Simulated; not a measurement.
## 1T-CrSe2 monolayer in a perpendicular field

What dipole does a perpendicular field induce in the 1T-CrSe2 monolayer? A positive field points along +c.

Calculated with an electronic-structure code; plane-wave DFT, PBE+U-D3(BJ), built-in PAW (set soft_1); PAW set soft_1, in the first sound run; inputs show where later runs differ.

## (1) The structure

The cell holds 3 atoms: 2 Se and 1 Cr. Its edges and angles: a = 3.210 Å, b = 3.210 Å, c = 37.569 Å, α = 90.0°, β = 90.0°, γ = 120.0°. Vacuum lies along c.

Structure file:

```cif
data_structure
_symmetry_space_group_name_H-M 'P 1'
_symmetry_Int_Tables_number 1
_cell_length_a 3.2100
_cell_length_b 3.2100
_cell_length_c 37.5687
_cell_angle_alpha 90.000
_cell_angle_beta 90.000
_cell_angle_gamma 120.000
_cell_volume 335.25
loop_
_atom_site_label
_atom_site_type_symbol
_atom_site_fract_x
_atom_site_fract_y
_atom_site_fract_z
_atom_site_occupancy
Se1 Se 0.66667 0.33333 0.45650 1
Cr2 Cr 0.00000 0.00000 0.50000 1
Se3 Se 0.33333 0.66667 0.54350 1
```

## (2) Relaxation

The starting cell is a guess, so the in-plane lattice and the atoms are relaxed first, with the slab cut off from its images along the normal.

The input, input.yaml:

```yaml
crystal:
  lattice:
    - [3.21, 0.0, 0.0]
    - [-1.605, 2.7799415461, 0.0]
    - [0.0, 0.0, 37.5687251346]
  atoms:
    - { symbol: Se, position: [0.6666666667, 0.3333333333, 0.4564967254] }
    - { symbol: Cr, position: [0.0, 0.0, 0.5], spin: 3.0 }
    - { symbol: Se, position: [0.3333333333, 0.6666666667, 0.5435032746] }
  periodic: [true, true, false]
magnetization:
  spin_polarized: true
kpoints:
  mp_grid: { grid: [12, 12, 1] }
hamiltonian:
  xc: pbe
  dispersion: d3bj
  hubbard: { sites: [{ species: Cr, l: d, u_eff: 3.0 }] }
  pseudopotentials: { kind: paw, paw: { folder: soft_1 } }
scf:
  occupations: { method: fermi_dirac, width: 0.05 }
  convergence: { dr2_threshold: 1.0e-09 }
relax:
  f_tol: 0.004
  max_steps: 90
  cell: {}
output:
  write_potential: true
  write_density: true
  volumetric_format: npy
```

Started as:

```console
$ dft run input.yaml --threads 4 --pin off --max-ram 6144MiB --backend cpu --events-out ev --progress --plain --runs-dir out
```

Numbers of over 12 decimals in the logs are rounded to 6 here.

The program printed:

```text
Warning: relax.cell: scf.convergence.dr2_threshold = 1e-9 eV is looser than the 1.7039735911e-10 eV advised for a relaxation that steers and ends on the stress (1e-10 eV for each atom of the cell: 3, times the square of relax.cell.stress_2d_tol = 0.05 N/m over 13.3 Å (the atoms' height at the walk's start and 5 Å past either face), 3.768e-2 GPa, over a crystal's default 0.05). What an SCF threshold leaves in a stress goes as its square root, and in the free energy as the threshold itself, and one threshold admits the most on a small cell: [figures from the program's tests cut] Set scf.convergence.dr2_threshold to 1.7039735911e-10 eV or tighter. [rest of the remark cut]
Se: projections on atomic orbitals take those of the free atom [Ar] 3d10 4s2 4p4, of charge +0.00 (hamiltonian.pseudopotentials.projection_atoms); the dataset's partial waves leave at most 2.3e-6 of an orbital's norm unspanned inside its sphere
Cr: projections on atomic orbitals take those of the free atom [Ne] 3s2 3p6 3d5 4s1, of charge +0.00 (hamiltonian.pseudopotentials.projection_atoms); the dataset's partial waves leave at most 7.0e-7 of an orbital's norm unspanned inside its sphere
Engine: dft, aarch64-unknown-linux-gnu
Pseudopotentials: kind: paw
Pseudopotential: Se, paw, valence charge 16, recommended cutoff 420 eV (normal), soft_1/Se.paw
Pseudopotential: Cr, paw, valence charge 14, recommended cutoff 420 eV (normal), soft_1/Cr.paw
Functional definition: PBE
  parameter kappa = 0.804
  parameter beta = 0.066725
  exchange = pbe_x(kappa = kappa, mu = beta*pi^2/3)
  correlation = pbe_c(beta = beta)
Crystal: 3 atoms, lattice volume = 335.249 Å³
Basis set: ecut = 420 eV, 6641 PW (Γ), exchange–correlation on 48×48×512 points (8 copies of the dense FFT grid, shifted against one another)
Bands: 30, of which v1, the nominal top of the filled ones, is band 23 counted from 1 (22 counted from 0)
Symmetry: 12 space group operations
Space group: P-3m1 (ITA 164), of the structure as read, at distance tolerance 6.9e-5 Å
Magnetic group: BNS 164.85 (UNI 1315), of the structure as read, at distance tolerance 6.9e-5 Å
k-points: 19 of 144
Non-local potential: Se, projectors of the file, l = 0: 2, l = 1: 2, l = 2: 3, l = 3: 1
Non-local potential: Cr, projectors of the file, l = 0: 3, l = 1: 2, l = 2: 3, l = 3: 1
PAW form: soft (Blöchl's): semilocal exchange-correlation on the pseudo side does not see the compensation charge
PAW one-centre angular grid: Se, 590 points (default); XC on 64 Gauss nodes
PAW one-centre angular grid: Cr, 590 points (default); XC on 64 Gauss nodes
Initial density: superposition of atomic densities (neutral atoms: chi_scale 0, normalization atom)
Starting moments: Σ|m| = 3 μB on 1 of 3 sites
Initial wavefunctions: pseudopotential atomic-orbital guess
Functional: x = pbe(κ = 0.804, μ = 0.219515), c = pbe(β = 0.066725)
SCF iter   1: F=—  HF=-14316.807265 eV  |F-HF|=—  |Δ(HF+E_count)|=         —  Δρ=3.45e-2 (↑3.45e-2 ↓2.41e-2)  dr2=1.39e1  dr2_m=2.16e-1  M=2.101 μB ∫|m|=2.881 μB  β_m=0.30  ethr=3.10e-3  ⟨swp⟩=15.6  Hψ=7688  notcnv=0
preconditioner: auto → none  [metal: Δε(μ)=0.027 eV  Ē_g=9.888 eV  σ=0.050 eV  W_gap=0.13  n_scr=22 (ndim 8)  ℏωp=8.6 eV  f_vac=0.804  D(μ)=2.37/eV (n_scr^D=12)  sad-step TF]
SCF iter   2: F=—  HF=-14315.692041 eV  |F-HF|=—  |Δ(HF+E_count)|=    1.12e0  Δρ=2.53e-2 (↑2.53e-2 ↓7.44e-3)  dr2=3.05e0  dr2_m=6.44e-1  M=2.704 μB ∫|m|=3.689 μB  β_m=1.00  ethr=3.10e-3  ⟨swp⟩=4.7  Hψ=3203  notcnv=0  defer=66
SCF iter   3: F=—  HF=-14315.556309 eV  |F-HF|=—  |Δ(HF+E_count)|=   1.36e-1  Δρ=5.56e-3 (↑5.56e-3 ↓3.84e-3)  dr2=2.78e-1  dr2_m=1.15e-2  M=2.499 μB ∫|m|=3.737 μB  β_m=0.30  ethr=3.10e-3  ⟨swp⟩=4.1  Hψ=2247  notcnv=0  defer=72
SCF iter   4: F=—  HF=-14315.632533 eV  |F-HF|=—  |Δ(HF+E_count)|=   7.62e-2  Δρ=2.85e-3 (↑2.85e-3 ↓2.16e-3)  dr2=3.78e-2  dr2_m=3.90e-3  M=2.561 μB ∫|m|=3.783 μB  β_m=1.00  ethr=6.05e-4  ⟨swp⟩=2.7  Hψ=1734  notcnv=0  defer=73
SCF iter   5: F=—  HF=-14315.687453 eV  |F-HF|=—  |Δ(HF+E_count)|=   5.49e-2  Δρ=7.74e-4 (↑7.74e-4 ↓3.26e-4)  dr2=2.21e-3  dr2_m=6.43e-4  M=2.574 μB ∫|m|=3.830 μB  β_m=1.00  ethr=8.21e-5  ⟨swp⟩=3.0  Hψ=2426  notcnv=0  defer=77
SCF iter   6: F=—  HF=-14315.723498 eV  |F-HF|=—  |Δ(HF+E_count)|=   3.60e-2  Δρ=4.18e-4 (↑4.18e-4 ↓2.02e-4)  dr2=6.23e-4  dr2_m=1.01e-4  M=2.584 μB ∫|m|=3.829 μB  β_m=1.00  ethr=4.81e-6  ⟨swp⟩=3.2  Hψ=1965  notcnv=0  defer=75
SCF iter   7: F=—  HF=-14315.744032 eV  |F-HF|=—  |Δ(HF+E_count)|=   2.05e-2  Δρ=1.93e-4 (↑1.93e-4 ↓1.15e-4)  dr2=1.27e-4  dr2_m=4.68e-5  M=2.593 μB ∫|m|=3.816 μB  β_m=0.30  ethr=1.35e-6  ⟨swp⟩=3.0  Hψ=2342  notcnv=0  defer=75
Mixer restart at iter 7: flushing history
spin-set hold released at iteration 7 (site moments contracting): the magnetisation degrees of freedom join the quasi-Newton model from the next iteration; the mixer history was flushed
SCF iter   8: F=—  HF=-14315.755665 eV  |F-HF|=—  |Δ(HF+E_count)|=   1.16e-2  Δρ=2.91e-4 (↑2.91e-4 ↓9.57e-5)  dr2=2.37e-4  dr2_m=9.82e-5  M=2.599 μB ∫|m|=3.805 μB  β_m=0.65  ethr=2.75e-7  ⟨swp⟩=3.0  Hψ=2271  notcnv=0  defer=75
SCF iter   9: F=—  HF=-14315.778435 eV  |F-HF|=—  |Δ(HF+E_count)|=   2.28e-2  Δρ=2.00e-3 (↑2.00e-3 ↓1.27e-3)  dr2=7.44e-2  dr2_m=7.50e-4  M=2.632 μB ∫|m|=3.784 μB  β_m=0.40  ethr=2.75e-7  ⟨swp⟩=5.0  Hψ=3041  notcnv=0  defer=75  recentre
SCF iter  10: F=—  HF=-14315.769913 eV  |F-HF|=—  |Δ(HF+E_count)|=   8.52e-3  Δρ=4.08e-4 (↑4.08e-4 ↓1.38e-4)  dr2=3.59e-4  dr2_m=2.16e-4  M=2.619 μB ∫|m|=3.764 μB  β_m=0.57  ethr=2.75e-7  ⟨swp⟩=4.3  Hψ=3011  notcnv=0  defer=79
SCF iter  11: F=—  HF=-14315.770234 eV  |F-HF|=—  |Δ(HF+E_count)|=   3.20e-4  Δρ=2.31e-4 (↑2.31e-4 ↓1.36e-4)  dr2=2.42e-4  dr2_m=9.78e-5  M=2.622 μB ∫|m|=3.752 μB  β_m=0.71  ethr=2.75e-7  ⟨swp⟩=3.0  Hψ=2377  notcnv=0  defer=80
SCF iter  12: F=—  HF=-14315.770461 eV  |F-HF|=—  |Δ(HF+E_count)|=   2.27e-4  Δρ=1.27e-4 (↑1.27e-4 ↓5.05e-5)  dr2=2.82e-5  dr2_m=2.28e-5  M=2.626 μB ∫|m|=3.729 μB  β_m=0.77  ethr=2.75e-7  ⟨swp⟩=3.1  Hψ=2106  notcnv=0  defer=80
SCF iter  13: F=—  HF=-14315.770468 eV  |F-HF|=—  |Δ(HF+E_count)|=   7.16e-6  Δρ=1.84e-5 (↑1.84e-5 ↓1.74e-5)  dr2=3.76e-7  dr2_m=8.75e-7  M=2.627 μB ∫|m|=3.723 μB  β_m=0.85  ethr=6.12e-8  ⟨swp⟩=3.2  Hψ=2238  notcnv=0  defer=80
SCF iter  14: F=—  HF=-14315.770468 eV  |F-HF|=—  |Δ(HF+E_count)|=   3.69e-7  Δρ=3.99e-6 (↑3.99e-6 ↓3.37e-6)  dr2=1.59e-7  dr2_m=5.91e-9  M=2.627 μB ∫|m|=3.722 μB  β_m=0.70  ethr=8.17e-10  ⟨swp⟩=3.9  Hψ=2548  notcnv=0  defer=80
[...]
SCF iter   5: F=—  HF=-14316.067996 eV  |F-HF|=—  |Δ(HF+E_count)|=   6.83e-2  Δρ=1.11e-3 (↑1.11e-3 ↓3.28e-4)  dr2=6.80e-3  dr2_m=1.31e-3  M=2.490 μB ∫|m|=4.211 μB  β_m=1.00  ethr=7.98e-5  ⟨swp⟩=3.4  Hψ=2227  notcnv=0  defer=71
SCF iter   6: F=—  HF=-14316.096832 eV  |F-HF|=—  |Δ(HF+E_count)|=   2.88e-2  Δρ=3.15e-4 (↑3.15e-4 ↓1.74e-4)  dr2=3.09e-4  dr2_m=6.31e-5  M=2.493 μB ∫|m|=4.211 μB  β_m=1.00  ethr=1.48e-5  ⟨swp⟩=2.3  Hψ=1734  notcnv=0  defer=75
SCF iter   7: F=—  HF=-14316.114716 eV  |F-HF|=—  |Δ(HF+E_count)|=   1.79e-2  Δρ=1.85e-4 (↑1.85e-4 ↓9.22e-5)  dr2=8.21e-5  dr2_m=4.30e-5  M=2.504 μB ∫|m|=4.199 μB  β_m=0.30  ethr=6.72e-7  ⟨swp⟩=3.2  Hψ=2331  notcnv=0  defer=75
Mixer restart at iter 7: flushing history
spin-set hold released at iteration 7 (site moments contracting): the magnetisation degrees of freedom join the quasi-Newton model from the next iteration; the mixer history was flushed
SCF iter   8: F=—  HF=-14316.124610 eV  |F-HF|=—  |Δ(HF+E_count)|=   9.89e-3  Δρ=2.91e-4 (↑2.91e-4 ↓9.11e-5)  dr2=1.85e-4  dr2_m=1.09e-4  M=2.512 μB ∫|m|=4.185 μB  β_m=0.65  ethr=1.78e-7  ⟨swp⟩=2.9  Hψ=2233  notcnv=0  defer=75
SCF iter   9: F=—  HF=-14316.142821 eV  |F-HF|=—  |Δ(HF+E_count)|=   1.82e-2  Δρ=1.73e-3 (↑1.73e-3 ↓9.44e-4)  dr2=4.88e-2  dr2_m=9.08e-4  M=2.556 μB ∫|m|=4.162 μB  β_m=0.41  ethr=1.78e-7  ⟨swp⟩=4.5  Hψ=2945  notcnv=0  defer=75  recentre
SCF iter  10: F=—  HF=-14316.137180 eV  |F-HF|=—  |Δ(HF+E_count)|=   5.64e-3  Δρ=4.55e-4 (↑4.55e-4 ↓1.42e-4)  dr2=5.56e-4  dr2_m=2.93e-4  M=2.539 μB ∫|m|=4.134 μB  β_m=0.65  ethr=1.78e-7  ⟨swp⟩=4.1  Hψ=2903  notcnv=0  defer=75
SCF iter  11: F=—  HF=-14316.137702 eV  |F-HF|=—  |Δ(HF+E_count)|=   5.22e-4  Δρ=2.35e-4 (↑2.35e-4 ↓1.18e-4)  dr2=5.42e-4  dr2_m=9.43e-5  M=2.546 μB ∫|m|=4.114 μB  β_m=0.65  ethr=1.78e-7  ⟨swp⟩=3.0  Hψ=2316  notcnv=0  defer=76
SCF iter  12: F=—  HF=-14316.137815 eV  |F-HF|=—  |Δ(HF+E_count)|=   1.13e-4  Δρ=1.29e-4 (↑1.29e-4 ↓5.08e-5)  dr2=2.94e-5  dr2_m=2.69e-5  M=2.552 μB ∫|m|=4.094 μB  β_m=0.74  ethr=1.78e-7  ⟨swp⟩=3.0  Hψ=2286  notcnv=0  defer=76
SCF iter  13: F=—  HF=-14316.137826 eV  |F-HF|=—  |Δ(HF+E_count)|=   1.08e-5  Δρ=3.10e-5 (↑3.10e-5 ↓1.77e-5)  dr2=9.77e-7  dr2_m=1.97e-6  M=2.554 μB ∫|m|=4.087 μB  β_m=0.87  ethr=6.38e-8  ⟨swp⟩=3.1  Hψ=1870  notcnv=0  defer=76
SCF iter  14: F=—  HF=-14316.137827 eV  |F-HF|=—  |Δ(HF+E_count)|=   1.17e-6  Δρ=2.44e-6 (↑1.87e-6 ↓2.44e-6)  dr2=5.05e-8  dr2_m=3.79e-9  M=2.554 μB ∫|m|=4.086 μB  β_m=0.78  ethr=2.12e-9  ⟨swp⟩=2.9  Hψ=2168  notcnv=0  defer=76
SCF iter  15: F=—  HF=-14316.137827 eV  |F-HF|=—  |Δ(HF+E_count)|=   2.19e-8  Δρ=6.42e-7 (↑6.42e-7 ↓5.65e-7)  dr2=2.17e-9  dr2_m=6.71e-10  M=2.554 μB ∫|m|=4.086 μB  β_m=0.79  ethr=1.10e-10  ⟨swp⟩=3.2  Hψ=2261  notcnv=0  defer=76
iter 16 met the thresholds in force, and the SCF goes on: an eigenvalue changes by 0.15 meV, over its tolerance of 0.05 meV (output.eigenvalues, Limitations)
SCF iter  16: F=-14316.137827 eV  HF=-14316.137827 eV  |F-HF|=3.17e-10  |Δ(HF+E_count)|=  7.02e-10  Δρ=2.35e-7 (↑2.35e-7 ↓1.90e-7)  dr2=1.94e-10  dr2_m=9.68e-11  M=2.554 μB ∫|m|=4.086 μB  β_m=0.78  ethr=2.17e-12  ⟨swp⟩=4.9  Hψ=3519  notcnv=0
SCF iter  17: F=-14316.137827 eV  HF=-14316.137827 eV  |F-HF|=9.06e-10  |Δ(HF+E_count)|=  2.06e-10  Δρ=2.95e-7 (↑2.95e-7 ↓1.24e-7)  dr2=8.51e-10  dr2_m=6.42e-11  M=2.554 μB ∫|m|=4.086 μB  ethr=1.00e-12  ⟨swp⟩=1.8  Hψ=3432  notcnv=0
WARN: dispersion: an atom stands within reach of a switch of its C6 between two reference coordination numbers of its element: through that C6 alone, e_disp changes by 0.025 eV or more while the distances to its neighbours run over a stretch of 0.05 Å that contains this geometry (sites counted from 0 in the run's list of atoms or, in a supercell that it derives, in that cell's: here a list of 3) — site 1 (Cr): coordination number 6.148 (about 5.89 to 6.40 with every neighbour 0.05 Å farther or nearer), switch near 6.223 between the references 1.827 (weight 0.99) and 10.619 (weight 0.01), e_disp changing by some 0.18 eV. [rest of the remark cut]
SCF 1 converged in 17 iterations: F = -14316.137827 eV  dr2 = 8.51e-10
a single-point calculation of the run's input, under the relaxation's own `scf.mixing.negative_modes` where the relaxation goes by `scf.lower_state_search: light` itself or types `scf.max_iter`, was made at the relaxed geometry, from the atoms, in 17 SCF iterations in all. It converged +0.0 meV from the relaxation's final energy, with moments (-0.26, 2.99, -0.26 Bohr magnetons, atom by atom), which does not count as lower, and the relaxation's result stands. No further magnetic order was relaxed to its end, and one can end lower (see `relax.adjacent_minimum`).
SCF converged after 8 iterations
an eigenvalue changed by more than its tolerance at an iteration that met the thresholds in force, so the SCF went on 3 times, its first undamped step at iteration 5: the last check found none over its tolerance
Magnetization: 2.5539 μB (24.2769 up, 21.7231 down)
Absolute magnetization: 4.0711 μB (∫|ρ↑−ρ↓|, with the PAW one-centre terms)
Spin contamination: 0.4774 ħ² per cell (⟨S²⟩ above its minimum at these occupations)
Per-site moments (μB) at R_I (Å): [(-0.263833, 1.044789), (2.988287, 1.044789), (-0.263833, 1.044789)]
Free energy (F): -14316.137827 eV
Harris-Foulkes:  -14316.137827 eV  (|F-HF|=6.37e-11)
Internal energy: -14316.124489 eV  (E = F + TS)
E sigma→0 (E₀):  -14316.131158 eV
Entropy (-TS):   -0.013338 eV (-4.446 meV/atom)
Fermi energy:    -5.964386 eV
--- Per-component energies (eV) ---
  E_band       = -1683.608988
  E_kinetic    = 520.304807
  E_local      = -152915.038659  (includes V_loc(G=0)·N_el)
  E_nonlocal   = -660.466780
  E_hartree    = 76176.716163
  E_xc         = -284.012262
  E_vxc        = -325.327138  (∫ρ·V_xc dr)
  E_hubbard    = 1.758173  (on-site DFT+U / exact-exchange correction)
  E_vhub       = -3.727481  (the Hubbard potential's part of the band-sum identity)
  E_paw        = -5483.245692  (= ΣΔE_a)
  E_vpaw       = -652.785707  (= ΣTr[D̂ρ^β])
  E_aug_tail   = 0.000073  (compensation charges beyond the density's cutoff)
  E_ewald      = 68328.817458
  E_disp       = -0.957769  (pairwise vdW)
  E_smearing   = -0.013338  (= −TS)
  E_closure    = 0.000000  (closes the sum)
  Σ components = -14316.137827   (vs F -14316.137827, Δ=0.00e0)
--- Forces (eV/Å), atoms counted from 1 ---
  atom   1  Se     0.00000000     0.00000000    -0.00007283
  atom   2  Cr     0.00000000     0.00000000     0.00000000
  atom   3  Se    -0.00000000     0.00000000     0.00007283
  max |Σ_I F_I| component: 0.00e0 eV/Å
--- 2D stress c σ (N/m, compression-positive) ---
        0.000973       0.000000      -0.000000
       -0.000000       0.000973       0.000000
       -0.000000       0.000000       0.000000
  P = ½ c Tr σ = 0.0010 N/m
--- Band table (eV; the first three rows and the last of 38) ---
  k-point 0 ↑: bands = [... 19 lower, -7.5310, -7.5310, -7.3906, -6.9205, -4.4650, -4.4650, -2.7620, -2.7620, ... 3 higher]
  k-point 1 ↑: bands = [... 19 lower, -7.7198, -7.6000, -7.4393, -6.6888, -4.8803, -4.5303, -3.2407, -2.8469, ... 3 higher]
  k-point 2 ↑: bands = [... 19 lower, -8.1207, -7.7763, -7.5725, -6.4281, -5.6236, -4.7511, -3.9993, -3.0113, ... 3 higher]
  k-point 18 ↓: bands = [... 19 lower, -8.5042, -7.4209, -7.4209, -1.9405, -1.9405, -1.8040, -1.7957, -1.7957, ... 3 higher]
  the weakly bound empty levels are not read free of the cell's end (hubbard_term)
--- Relaxed structure (17 steps of the walk, 13 accepted, 2 SCFs on fresh bases) ---
  F+E_penalty+E_count = -14316.13782696 eV   max|allowed force component| = 7.283e-5 eV/Å   (the final SCF, on the basis selected at the relaxed cell)
  cell:  # Å, volume = 382.7761 Å³
    - [3.429998, 0, 0]
    - [-1.714999, 2.970465, 0]
    - [0, 0, 37.5687251346]
  atoms:
    - { symbol: Se, position: [0.666667, 0.333333, 0.457968] }
    - { symbol: Cr, position: [0, 0, 0.500000] }
    - { symbol: Se, position: [0.333333, 0.666667, 0.542032] }
```

Elapsed: 2.4 min, on 4 threads of Arm Neoverse V1, shared host; peak memory 1 GiB.

Relaxation path:

| step | energy less that of the first step (eV) | largest force component (eV/Å) | volume (Å³) |
| --- | --- | --- | --- |
| 1 | 0.0000 | 0.4242 | 335.25 |
| 2 | -0.1730 | 0.0613 | 364.74 |
| 3 | -0.2526 | 2.6329 | 377.53 |
| 4 | 0.1006 | 1.3356 | 413.01 |
| 5 | -0.2483 | 0.7938 | 392.56 |
| 6 | -0.3415 | 0.3857 | 385.92 |
| 7 | -0.3505 | 0.3046 | 385.43 |
| 8 | -0.3488 | 1.1078 | 381.26 |
| 9 | -0.3575 | 0.1935 | 386.21 |
| 10 | -0.3613 | 0.1011 | 386.10 |
| 11 | -0.3641 | 0.0090 | 384.64 |
| 12 | -0.3646 | 0.0940 | 382.86 |
| 13 | -0.3650 | 0.0101 | 382.83 |
| 14 | -0.3650 | 0.0032 | 382.60 |
| 15* | -0.3674 | 0.0044 | 382.60 |
| 16 | -0.3673 | 0.0102 | 382.60 |
| 17 | -0.3674 | 0.0026 | 382.60 |
| 18 | -0.3674 | 0.0001 | 382.78 |
| 19* | -0.3674 | 0.0001 | 382.78 |
| 19* | -0.3674 | 0.0001 | 382.78 |

Relaxation steps marked * repeat the geometry before them on a plane-wave basis chosen anew for their cell, so energy and pressure can jump there. Relaxation steps 4, 5, 8, 16 were tried and not accepted.

Forces are held to the 12 operations that the run works with; a distortion that breaks them can't arise in this run.

```csv
cell as run,before,after,change
a (Å),3.210,3.430,+6.9 %
b (Å),3.210,3.430,+6.9 %
```

The atoms that moved most (Å, along periodic axes as changes of fractional coordinates times the final cell, across vacuum about the mean position):

| atom | dx | dy | dz | length |
| --- | --- | --- | --- | --- |
| Se3 | 0.000 | 0.000 | -0.055 | 0.055 |
| Se1 | 0.000 | 0.000 | 0.055 | 0.055 |

The relaxed structure:

```xyz
3
Lattice="3.4300 0.0000 0.0000 -1.7150 2.9705 0.0000 0.0000 0.0000 37.5687" Properties=species:S:1:pos:R:3
Se    1.7150    0.9902   17.2053
Cr    0.0000    0.0000   18.7844
Se    0.0000    1.9803   20.3635
```

Numbers from this step:

| Quantity | Value |
| --- | --- |
| energy at zero smearing | -14316.1312 eV |
| total moment | 2.554 μB |
| site moments | -0.2638, 2.988, -0.2638 μB |

Site moment by atom:

| atom | site moment (μB) |
| --- | --- |
| Se1 | -0.26 |
| Cr2 | 2.99 |
| Se3 | -0.26 |

The lattice constant a goes from 3.210 to 3.430 Å.

(Part 1 of 4 ends here.)

[Logs are printed without paths, hosts, clocks, repeated set-up lines and the standing remarks that a program may print on its own settings, such as how far it seeks lower states.]

[Hosts, paths, dates, database ids (printed as entryN), source tags and the programs' standing remarks are cut or masked in the printed files.]

[Maps of the electrostatic potential energy from the program leave out the sawtooth potential of an applied field or a dipole correction, so their vacuum need not be flat; planar profiles and work functions include it.]
